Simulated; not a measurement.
Records of electronic-structure calculations.

```cif
data_sc
_symmetry_space_group_name_H-M 'P 1'
_symmetry_Int_Tables_number 1
_cell_length_a 7.5000
_cell_length_b 7.5000
_cell_length_c 2.9423
_cell_angle_alpha 90.000
_cell_angle_beta 90.000
_cell_angle_gamma 90.000
_cell_volume 165.50
loop_
_atom_site_label
_atom_site_type_symbol
_atom_site_fract_x
_atom_site_fract_y
_atom_site_fract_z
_atom_site_occupancy
Sc1 Sc 0.50000 0.50000 0.00000 1
_calc_subject 'Stretching the linear Sc chain'
_calc_method 'DFT PBE, plane waves, PAW; relaxation of a chain's period (and 2 further levels or steps)'
_calc_program 'unnamed code'
_calc_settings_of_one_run 'cutoff 420 eV, 1×1×26 k-mesh, Fermi-Dirac occupations, smearing width 0.05 eV, collinear spin, starting moments 1 μB'
_calc_cost '11 runs, 3.6 min in all on 4 threads of Arm Neoverse V2, shared host (the runs of this entry)'
_calc_notes 'The run is spin-polarised, with a total moment of 1.72 μB a cell (absolute 1.72). Values taken over the cell’s volume include its vacuum. No search over magnetic orders was made; another may lie lower. For the perfect chain only parallel moments were started; its antiparallel and spiral orders were not tested. The lead’s cell of one atom keeps the chain straight and evenly spaced; a zigzag or dimerised form may lie lower.'
_calc_relaxed_cell_length '2.942 Å'
_calc_conductance_at_period_x_0p88 '4.00 G₀'
_calc_conductance_at_period_x_1p0 '2.79 G₀'
_calc_conductance_at_period_x_1p13 '2.75 G₀'
_calc_conductance_at_period_x_1p3 '1.51 G₀'
_calc_absolute_moment_at_period_x_0p88 '0 μB'
_calc_absolute_moment_at_period_x_1p0 '1.76 μB'
_calc_absolute_moment_at_period_x_1p3 '1.44 μB'
```

[Logs are printed without paths, hosts, clocks, repeated set-up lines and the standing remarks that a program may print on its own settings, such as how far it seeks lower states.]

[Hosts, paths, dates, database ids (printed as entryN), source tags and the programs' standing remarks are cut or masked in the printed files.]
